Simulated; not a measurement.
# Screened interactions in TiO2 (1T sheet)

Aim: U, U′ and J for the Ti t2g shell of TiO2 (1T sheet).

Method: non-magnetic PBEsol, then constrained RPA, plane waves, PAW.

### 1. The structure

The cell holds 3 atoms: 1 Ti and 2 O. Cell: a = 2.958 Å, b = 2.958 Å, c = 28.557 Å, α = 90.0°, β = 90.0°, γ = 120.0°. Vacuum lies along c.

The structure was relaxed with PBEsol. The structure was generated from a model, not taken from a measurement. The runs that relaxed it are not among those shown. The program's search for lower electronic states was switched off, so nothing shows that the state found is the lowest. The default PAW set here is soft_2. Its files were made with PBE. The Coulomb interaction is cut off across the vacuum.

### 2. PBEsol bands and orbital weights

This step: DFT, PBEsol, plane waves, PAW.

Contents of input.yaml:

```yaml
crystal:
  lattice:
    - [0.0, 2.09137649, 2.09137649]
    - [2.09137649, -2.09137649, 0.0]
    - [16.48760825, 16.48760825, -16.48760825]
  atoms:
    - { symbol: Ti, position: [0.0, 0.0, 0.3217853089] }
    - { symbol: O, position: [0.3333333333, 0.6666666667, 0.3554249947] }
    - { symbol: O, position: [0.6666666667, 0.3333333333, 0.2881456232] }
  periodic: [true, true, false]
kpoints:
  mp_grid: { grid: [12, 12, 1] }
  band_path:
    path:
      - [0.0, 0.0, 0.0]
      - [0.5, 0.0, 0.0]
      - [0.33333333, 0.33333333, 0.0]
      - [0.0, 0.0, 0.0]
    npoints: 10
hamiltonian:
  xc: pbesol
scf:
  occupations: { method: gaussian, width: 0.08 }
  n_extra_bands: 19
  max_iter: 150
  lower_state_search: "off"
output:
  eigenvalues: true
  forces: true
  stress: true
  fatbands: true
  write_density: true
  write_potential: true
  elf: true
  volumetric_format: npy
```

Launch:

```console
$ dft run input.yaml --threads 4 --pin off --max-ram 14745MiB --backend cpu --events-out ev --progress --plain --runs-dir out
```

Numbers of over 12 decimals in the logs are rounded to 6 here.

Log:

```text
scf.n_extra_bands = 19 over 12 filled bands (N_el = 24.0): the run solves 31 bands
Engine: dft, aarch64-unknown-linux-gnu
Pseudopotentials: kind: paw
Pseudopotential: Ti, paw, valence charge 12, recommended cutoff 420 eV (normal), Ti.paw
Pseudopotential: O, paw, valence charge 6, recommended cutoff 420 eV (normal), O.paw
Functional definition: PBEsol
  exchange = pbesol_x
  correlation = pbesol_c
Crystal: 3 atoms, lattice volume = 216.343 Å³
Basis set: ecut = 420 eV, 4151 PW (Γ), exchange–correlation on 40×40×384 points (8 copies of the dense FFT grid, shifted against one another)
Bands: 31, of which v1, the nominal top of the filled ones, is band 12 counted from 1 (11 counted from 0)
Symmetry: 12 space group operations
Space group: P-3m1 (ITA 164), of the structure as read, at distance tolerance 6.0e-5 Å
k-points: 19 of 144
Non-local potential: Ti, projectors of the file, l = 0: 3, l = 1: 2, l = 2: 3, l = 3: 1
Non-local potential: O, projectors of the file, l = 0: 2, l = 1: 2, l = 2: 1
PAW form: soft (Blöchl's): semilocal exchange-correlation on the pseudo side does not see the compensation charge
PAW frozen core: Ti, regenerated for the run's functional, and the local potential with it (the file was generated under x = pbe(κ = 0.804, μ = 0.219515), c = pbe(β = 0.066725))
PAW frozen core: O, regenerated for the run's functional, and the local potential with it (the file was generated under x = pbe(κ = 0.804, μ = 0.219515), c = pbe(β = 0.066725))
PAW one-centre angular grid: Ti, 590 points (default); XC on 64 Gauss nodes
PAW one-centre angular grid: O, 110 points (default); XC on 64 Gauss nodes
Initial density: superposition of atomic densities (neutral atoms: chi_scale 0, normalization atom), corrected by the library's trained network
Initial wavefunctions: pseudopotential atomic-orbital guess
Functional: x = pbesol(κ = 0.804, μ = 0.123457), c = pbesol(β = 0.046)
SCF iter   1: F=—  HF=-3599.432978 eV  |F-HF|=—  |Δ(HF+E_count)|=         —  Δρ=7.34e-3  dr2=1.01e-1  ethr=1.77e-3  ⟨swp⟩=9.5  Hψ=3996  notcnv=0  defer=136
preconditioner: auto → none  [insulator: Δε(μ)=2.612 eV  Ē_g=17.059 eV  σ=0.080 eV  W_gap=1.00  n_scr=16 (ndim 8)  ℏωp=10.1 eV  f_vac=0.826  D(μ)=0.00/eV (n_scr^D=0)  ε∞_Penn≈1.4]
SCF iter   2: F=—  HF=-3599.450520 eV  |F-HF|=—  |Δ(HF+E_count)|=   1.75e-2  Δρ=9.32e-3  dr2=2.00e-1  ethr=4.21e-4  ⟨swp⟩=3.5  Hψ=1173  notcnv=0  defer=246
SCF iter   3: F=—  HF=-3599.415054 eV  |F-HF|=—  |Δ(HF+E_count)|=   3.55e-2  Δρ=2.28e-3  dr2=1.02e-2  ethr=4.21e-4  ⟨swp⟩=3.2  Hψ=585  notcnv=0  defer=246
SCF iter   4: F=—  HF=-3599.413295 eV  |F-HF|=—  |Δ(HF+E_count)|=   1.76e-3  Δρ=4.57e-4  dr2=2.76e-4  ethr=4.26e-5  ⟨swp⟩=3.5  Hψ=780  notcnv=0  defer=246
SCF iter   5: F=—  HF=-3599.413290 eV  |F-HF|=—  |Δ(HF+E_count)|=   5.60e-6  Δρ=2.84e-4  dr2=1.36e-4  ethr=1.15e-6  ⟨swp⟩=3.3  Hψ=780  notcnv=0  defer=246
SCF iter   6: F=—  HF=-3599.413263 eV  |F-HF|=—  |Δ(HF+E_count)|=   2.66e-5  Δρ=1.41e-4  dr2=3.30e-5  ethr=5.67e-7  ⟨swp⟩=2.6  Hψ=567  notcnv=0  defer=246
SCF iter   7: F=—  HF=-3599.413334 eV  |F-HF|=—  |Δ(HF+E_count)|=   7.10e-5  Δρ=3.41e-5  dr2=2.14e-6  ethr=1.38e-7  ⟨swp⟩=2.7  Hψ=849  notcnv=0  defer=249
SCF iter   8: F=-3599.413333 eV  HF=-3599.413333 eV  |F-HF|=1.89e-8  |Δ(HF+E_count)|=   7.07e-7  Δρ=5.15e-6  dr2=3.88e-8  ethr=4.17e-10  ⟨swp⟩=31.3  Hψ=8525  notcnv=0
SCF 1 converged in 8 iterations: F = -3599.413333 eV  dr2 = 3.88e-8
  greatest PAW one-centre occupation: 0.999 electrons in one spin orbital (limit 2), on the Ti atom at site 0 (counted from 0), in its partial waves of l = 0
NSCF: frozen V_eff on 31 k-points
WARN: The output density's exchange-correlation potential varies sharply where the density is thin. Do not read a vacuum level from v_tot or v_xc, or from such a field of the output density. On a cell that repeats whose density bears no net charge and no dipole along the vacuum's axis use v_es (v_loc + v_h of the components); under efield.dipole_correction with no amplitude use v_es + v_field, which holds any externa [...]
SCF converged after 8 iterations
Free energy (F): -3599.413333 eV
Harris-Foulkes:  -3599.413333 eV  (|F-HF|=1.89e-8)
Internal energy: -3599.413333 eV  (E = F + TS)
E sigma→0 (E₀):  -3599.413333 eV
Fermi energy:    -6.967664 eV
--- Per-component energies (eV) ---
  E_band       = -597.908243
  E_kinetic    = 622.356949
  E_local      = -44112.079172  (includes V_loc(G=0)·N_el)
  E_nonlocal   = 100.307243
  E_hartree    = 21669.463400
  E_xc         = -243.530982
  E_vxc        = -309.929165  (∫ρ·V_xc dr)
  E_paw        = -1324.355693  (= ΣΔE_a)
  E_vpaw       = -237.517120  (= ΣTr[D̂ρ^β])
  E_aug_tail   = 0.005116  (compensation charges beyond the density's cutoff)
  E_ewald      = 19688.209845
  E_core_change = 0.209960  (= ΣΔE_core)
  E_smearing   = -0.000000  (= −TS)
  E_closure    = -0.000000  (closes the sum)
  Σ components = -3599.413333   (vs F -3599.413333, Δ=0.00e0)
--- Forces (eV/Å), atoms counted from 1 ---
  atom   1  Ti     0.00000000     0.00000000    -0.00000000
  atom   2  O     -0.00010700    -0.00010700     0.00010700
  atom   3  O      0.00010700     0.00010700    -0.00010700
  max |Σ_I F_I| component: 1.85e-17 eV/Å
--- 2D stress c σ (N/m, compression-positive) ---
        0.003010      -0.001505       0.001505
       -0.001505       0.003010       0.001505
        0.001505       0.001505       0.003010
  P = ½ c Tr σ = 0.0045 N/m
--- Band table (eV; the first three rows and the last of 19) ---
  k-point 0: bands = [... 8 lower, -12.0772, -9.0472, -8.5113, -8.5113, -5.5686, -5.5686, -3.7655, -1.1841 (-1.1841°), ... 15 higher]
  k-point 1: bands = [... 8 lower, -12.0012, -8.9620, -8.8095, -8.6748, -5.4650, -5.3905, -3.7924, -1.4522 (-1.4522°), ... 15 higher]
  k-point 2: bands = [... 8 lower, -11.7503, -9.7256, -9.0286, -8.5541, -5.2924, -5.0084, -3.8845, -1.9170, ... 15 higher]
  k-point 18: bands = [... 8 lower, -11.1869, -9.8372, -9.8372, -9.4374, -5.3320, -4.2188, -4.2188, -1.7605, ... 15 higher]
  ° read free of the cell's end (the report's vacuum.weakly_bound_levels)
```

Elapsed: 5.6 s, on 4 threads of Arm Neoverse V1, shared host; peak memory 0.56 GiB; 21 s of CPU time.

Numbers from this step:

```yaml
filled_bands: 12
gap: 2.793 eV
valence_top_at: k = (0.133, 0.133, 0.000)
conduction_bottom_at: Γ
least_direct_gap: 2.943 eV
```

The gap is indirect, with the least direct gap 0.15 eV higher.

The electronic bands at the labelled points (eV, zero at the Fermi level):

| point | band 9 | band 10 | band 11 | band 12 | band 13 | band 14 | band 15 | band 16 |
| --- | --- | --- | --- | --- | --- | --- | --- | --- |
| Γ | -5.11 | -2.08 | -1.54 | -1.54 | 1.40 | 1.40 | 3.20 | 5.78 |
| halfway | -4.46 | -3.50 | -2.39 | -1.43 | 1.79 | 2.30 | 2.92 | 4.79 |
| M | -3.99 | -3.15 | -2.58 | -2.06 | 1.65 | 2.51 | 2.59 | 5.28 |
| halfway | -3.42 | -3.38 | -2.92 | -2.15 | 1.73 | 2.59 | 2.66 | 5.27 |
| K | -4.22 | -2.87 | -2.87 | -2.47 | 1.64 | 2.75 | 2.75 | 5.21 |
| halfway | -4.31 | -3.36 | -2.92 | -1.40 | 2.13 | 2.26 | 2.80 | 4.95 |
| Γ | -5.11 | -2.08 | -1.54 | -1.54 | 1.40 | 1.40 | 3.20 | 5.78 |

Of the projections kept (Ti 3d, O 2p), the largest for each band there; the rest of the weight can lie on other orbitals:

| point | band 9 | band 10 | band 11 | band 12 | band 13 | band 14 | band 15 | band 16 |
| --- | --- | --- | --- | --- | --- | --- | --- | --- |
| Γ | O 2p 0.60 | O 2p 0.98 | O 2p 0.99 | O 2p 0.99 | Ti 3d 0.99 | Ti 3d 0.99 | Ti 3d 0.64 | Ti 3d 0.60 |
| M | O 2p 0.94 | O 2p 0.73 | O 2p 0.97 | O 2p 0.98 | Ti 3d 0.81 | Ti 3d 1.00 | Ti 3d 0.82 | Ti 3d 0.65 |
| K | O 2p 0.86 | O 2p 0.78 | O 2p 0.78 | O 2p 0.97 | Ti 3d 0.99 | Ti 3d 0.76 | Ti 3d 0.76 | Ti 3d 0.66 |
| Γ | O 2p 0.60 | O 2p 0.98 | O 2p 0.99 | O 2p 0.99 | Ti 3d 0.99 | Ti 3d 0.99 | Ti 3d 0.64 | Ti 3d 0.60 |

ELF in the ca plane at fractional y = 0.000, with atoms of Ti within 0.2 Å of it. It is the smooth field of the valence electrons, not physical close to the nuclei.

Ten even steps from '0' (0.00) to '9' (0.70), each cell a mean:
```
00000000000000000000028567200000000000000000
00000000000000000012324663232000000000000000
00000000000000000136873113775200000000000000
00000000000000000147996227997310000000000000
00000000000000000137995125996310000000000000
00000000000000000014542332453100000000000000
00000000000000000001117786111000000000000000
00000000000000000000038238200000000000000000
```
Columns run along c (16.0 Å, from fractional 0.02 to 0.59 of the cell), rows up along a (3.0 Å). Atoms in or near the plane, at fractional coordinates: Ti at (0.32, 0.00).

Valence density in the ca plane at fractional y = 0.000, with atoms of Ti within 0.2 Å of it. It is the smooth field of the valence electrons, not physical close to the nuclei.

Ten steps, logarithmic in the rise over the least value, from '0' (0.00 × 1e0 e/Å³) to '9' (9.20 × 1e0 e/Å³), each cell a mean:
```
00000000000000000000138997310000000000000000
00000000000000000001235775321000000000000000
00000000000000000001333333321000000000000000
00000000000000000012343333432000000000000000
00000000000000000002333333331000000000000000
00000000000000000001234554321000000000000000
00000000000000000001137886310000000000000000
00000000000000000000148998310000000000000000
```
Columns run along c (16.0 Å, from fractional 0.02 to 0.59 of the cell), rows up along a (3.0 Å). Atoms in or near the plane, at fractional coordinates: Ti at (0.32, 0.00).

### 3. Constrained RPA: Ti t2g, bands c1 to c3, 6×6×1 mesh, medium accuracy

Constrained RPA screens the interaction with every transition except those inside the target bands, which a later many-body model would treat itself.

This step: constrained RPA on PBEsol, plane waves, PAW.

input.yaml, the sections that differ from step 2:

```yaml
kpoints:
  mp_grid: { grid: [12, 12, 1] }
output:
  crpa:
    kmesh: [6, 6, 1]
    target_bands: [c1, c3]
    projections: [{ species: Ti, l: d, shell: 3, orbitals: [dxz, dyz, dxy] }]
  local_orbitals:
    kmesh: [12, 12, 1]
    orbitals: [{ species: Ti, l: d, shell: 3, orbitals: [dxz, dyz, dxy] }]
    window: { bands: [c1, c3] }
    seedname: lo
# crystal, hamiltonian, scf: as in step 2
```

Log:

```text
[...]
Crystal: 3 atoms, lattice volume = 216.343 Å³
Basis set: ecut = 420 eV, 4151 PW (Γ)
Bands: 31, of which v1, the nominal top of the filled ones, is band 12 counted from 1 (11 counted from 0)
Symmetry: 12 space group operations
[...]
k-points: 19 of 144
[...]
SCF iter   1: F=—  HF=-3599.433098 eV  |F-HF|=—  |Δ(HF+E_count)|=         —  Δρ=7.34e-3  dr2=1.01e-1  ethr=1.77e-3  ⟨swp⟩=9.6  Hψ=3983  notcnv=0  defer=138
[...]
SCF iter   8: F=-3599.413443 eV  HF=-3599.413443 eV  |F-HF|=2.96e-8  |Δ(HF+E_count)|=   8.81e-7  Δρ=5.22e-6  dr2=4.08e-8  ethr=4.17e-10  ⟨swp⟩=20.3  Hψ=6150  notcnv=0
SCF 1 converged in 8 iterations: F = -3599.413443 eV  dr2 = 4.08e-8
[...]
NSCF: frozen V_eff on 22 k-points
[...]
cRPA screening: q 1/36
cRPA screening: q 2/36
cRPA screening: q 8/36 (q-point 3)
cRPA screening: q 14/36 (q-point 4)
cRPA screening: q 17/36 (q-point 8)
cRPA screening: q 23/36 (q-point 9)
cRPA screening: q 35/36 (q-point 15)
SCF converged after 8 iterations
Free energy (F): -3599.413443 eV
[...]
Internal energy: -3599.413443 eV  (E = F + TS)
E sigma→0 (E₀):  -3599.413443 eV
Fermi energy:    -6.967571 eV
[...]
--- Band table (eV; the first three rows and the last of 19) ---
  k-point 0: bands = [... 8 lower, -12.0771, -9.0471, -8.5112, -8.5112, -5.5685, -5.5685, -3.7654, -1.1840 (-1.1840°), ... 15 higher]
  k-point 1: bands = [... 8 lower, -12.0012, -8.9619, -8.8094, -8.6748, -5.4649, -5.3904, -3.7923, -1.4521 (-1.4521°), ... 15 higher]
  k-point 2: bands = [... 8 lower, -11.7503, -9.7255, -9.0285, -8.5540, -5.2923, -5.0083, -3.8844, -1.9168, ... 15 higher]
  k-point 18: bands = [... 8 lower, -11.1868, -9.8371, -9.8371, -9.4373, -5.3320, -4.2187, -4.2187, -1.7604, ... 15 higher]
  ° read free of the cell's end (the report's vacuum.weakly_bound_levels)
  °? not known for the slab's own: over its row's bound_up_to_ev there, or no deeper under its free states than its continued_xc_part_ev in size
--- cRPA (band scheme, projected local orbitals): target bands 13..15 (1-based), 3 Wannier function(s), 6×6×1 mesh, 30 bands' worth read of 35 solved, ecut_chi 136.0 eV, v(q+G=0) probe_charge, pair densities all_electron ---
  bands read: the sum over 30 bands ends inside a degenerate multiplet in 2 slots, whose members it reads at an even weight; the widest, k=14: bands 30 to 31 (counted from 1) at 1/2 each
  χ-basis size per q: N_G = 763..798
  window electrons = 0.0000, filled by tetrahedron_uncorrected; constrained ε̄⁻¹(q = 0, 0) head = 0.669759; min gauge Gram eig = 0.6279
  Kanamori averages over each shell's own Wannier functions (sites counted from 0, functions from 1):
    Site 0, 3D, 3 of 5 d orbitals (Wannier functions 1, 2, 3; wannier90's mr 2, 3, 5):
      screened: U = 4.4502 eV, U' = 3.6044 eV, J = 0.4125 eV
      screened, to within: U = 1.1e-2 eV, U' = 1.1e-2 eV, J = 6.1e-4 eV
      bare: V = 15.7056 eV, V' = 14.5456 eV, J = 0.5504 eV
  Hermiticity witness max|P − P†| over intra, direct and exchange elements: 7.11e-15 eV (screened), 5.41e-17 eV (bare)
  Reality witness max|Im| over intra, direct and exchange elements: 5.26e-17 eV (screened), 3.84e-17 eV (bare)
```

Elapsed: 45 s, on 4 threads; peak memory 1.3 GiB.

This step gave:

| Item | Value |
| --- | --- |
| U | 4.450 eV |
| U prime (inter-orbital) | 3.604 eV |
| J | 0.4125 eV |
| bare V | 15.71 eV |
| bare J | 0.5504 eV |
| stated bound on U | 0.01010 eV |
| U over bare V | 0.2833 |
| electrons in the window | 0 |
| head of the constrained inverse dielectric matrix | 0.6698 |
| least eigenvalue of the projection's overlap | 0.6279 |
| target functions | 3 |
| bands in the sums | 30 |
| r.m.s. miss of the model bands | 1.35e-4 eV |
| width of the target bands | 1.803 eV |
| weight of the projected orbitals in the window | 0.8326 |

On the Ti t2g shell, screening brings the on-site interaction from 15.7 eV down to U = 4.45 eV.

Kanamori averages over each shell's functions. Crpa shells, by row:

| site | element | shell | orbitals | U (eV) | U' (eV) | J (eV) | bare V (eV) | bare V' (eV) | bare J (eV) | bound on U (eV) |
| --- | --- | --- | --- | --- | --- | --- | --- | --- | --- | --- |
| 1 | Ti | 3D | 3 | 4.45 | 3.604 | 0.4125 | 15.71 | 14.55 | 0.5504 | 0.0101 |

Density-density elements U_iijj, eV. U matrix, by row:

| orbital | Ti1 dxz | Ti1 dyz | Ti1 dxy |
| --- | --- | --- | --- |
| Ti1 dxz | 4.45 | 3.604 | 3.604 |
| Ti1 dyz | 3.604 | 4.45 | 3.604 |
| Ti1 dxy | 3.604 | 3.604 | 4.45 |

Exchange elements U_ijji, eV. J matrix, by row:

| orbital | Ti1 dxz | Ti1 dyz | Ti1 dxy |
| --- | --- | --- | --- |
| Ti1 dxz | - | 0.412 | 0.412 |
| Ti1 dyz | 0.412 | - | 0.412 |
| Ti1 dxy | 0.412 | 0.412 | - |

Projected local orbitals of the target window. Electronic bands along the path, in eV, zero at the Fermi level; # counts the bands kept:

| point | #1 | #2 | #3 |
| --- | --- | --- | --- |
| Γ | 1.40 | 1.40 | 3.20 |
| halfway | 1.79 | 2.30 | 2.92 |
| M | 1.65 | 2.51 | 2.59 |
| halfway | 1.73 | 2.59 | 2.66 |
| K | 1.64 | 2.75 | 2.75 |
| halfway | 2.13 | 2.26 | 2.80 |
| Γ | 1.40 | 1.40 | 3.20 |

The same for Kohn-Sham, solved directly:

| point | #1 | #2 | #3 |
| --- | --- | --- | --- |
| Γ | 1.40 | 1.40 | 3.20 |
| M | 1.65 | 2.51 | 2.59 |
| K | 1.64 | 2.75 | 2.75 |
| Γ | 1.40 | 1.40 | 3.20 |

The first set of electronic bands as a text plot (rows in eV, shown from 1.4 to 2.6 only):

```
    2.6 |                   **    **           ***
    2.5 |             ************
    2.5 |                                         **
    2.4 |           **
    2.4 |
    2.3 |         **
    2.3 |                                           **
    2.2 |
    2.2 |
    2.1 |       **                                ****
    2.1 |
    2.0 |                                      ***    ***
    2.0 |
    1.9 |
    1.9 |     **                                         **
    1.8 |           ****                     **          **
    1.8 |         **
    1.7 |       **      **      *****
    1.7 |                 **  **     ***   **              **
    1.6 |   ****            **          ***                **
    1.6 |
    1.5 |   **
    1.5 | **                                                 ***
    1.4 |***                                                    *
         Γ                   M           K                      Γ
```

Onsite levels, by row:

| orbital | level less Fermi level (eV) |
| --- | --- |
| Ti1 dxz | 2.323 |
| Ti1 dyz | 2.323 |
| Ti1 dxy | 2.323 |

Largest distinct elements between sites. Hoppings, by row:

| from | to | cell | distance (Å) | t (eV) |
| --- | --- | --- | --- | --- |
| Ti1 dxz | Ti1 dxz | -1 -1 0 | 2.958 | -0.1461 |
| Ti1 dxy | Ti1 dyz | -1 -1 0 | 2.958 | -0.1417 |
| Ti1 dyz | Ti1 dxy | -1 0 0 | 2.958 | -0.0823 |
| Ti1 dxy | Ti1 dxy | 0 -2 0 | 5.915 | -0.0673 |
| Ti1 dxy | Ti1 dxy | 1 0 0 | 2.958 | 0.0449 |
| Ti1 dyz | Ti1 dxz | -2 -1 0 | 5.123 | -0.0172 |
| Ti1 dyz | Ti1 dyz | -2 -1 0 | 5.123 | -0.015 |
| Ti1 dyz | Ti1 dxy | 0 2 0 | 5.915 | -0.007 |
| Ti1 dxz | Ti1 dxy | 1 -1 0 | 5.123 | 0.0063 |
| Ti1 dxy | Ti1 dyz | 2 2 0 | 5.915 | 0.0044 |
| Ti1 dxy | Ti1 dxy | 0 -3 0 | 8.873 | -0.004 |
| Ti1 dxz | Ti1 dxy | -3 -2 0 | 7.825 | -0.0039 |

(Continued in part 2 of 3.)

[Paths, hosts, dates, memory and timing lines, banners, echoed tables and standing remarks are left out of the program output.]

[Logs are printed without paths, hosts, clocks, repeated set-up lines and the standing remarks that a program may print on its own settings, such as how far it seeks lower states.]

[Runs of the session that timed out or met a known fault of the program may be left out.]

[Hosts, paths, dates, database ids (printed as entryN), source tags and the programs' standing remarks are cut or masked in the printed files.]
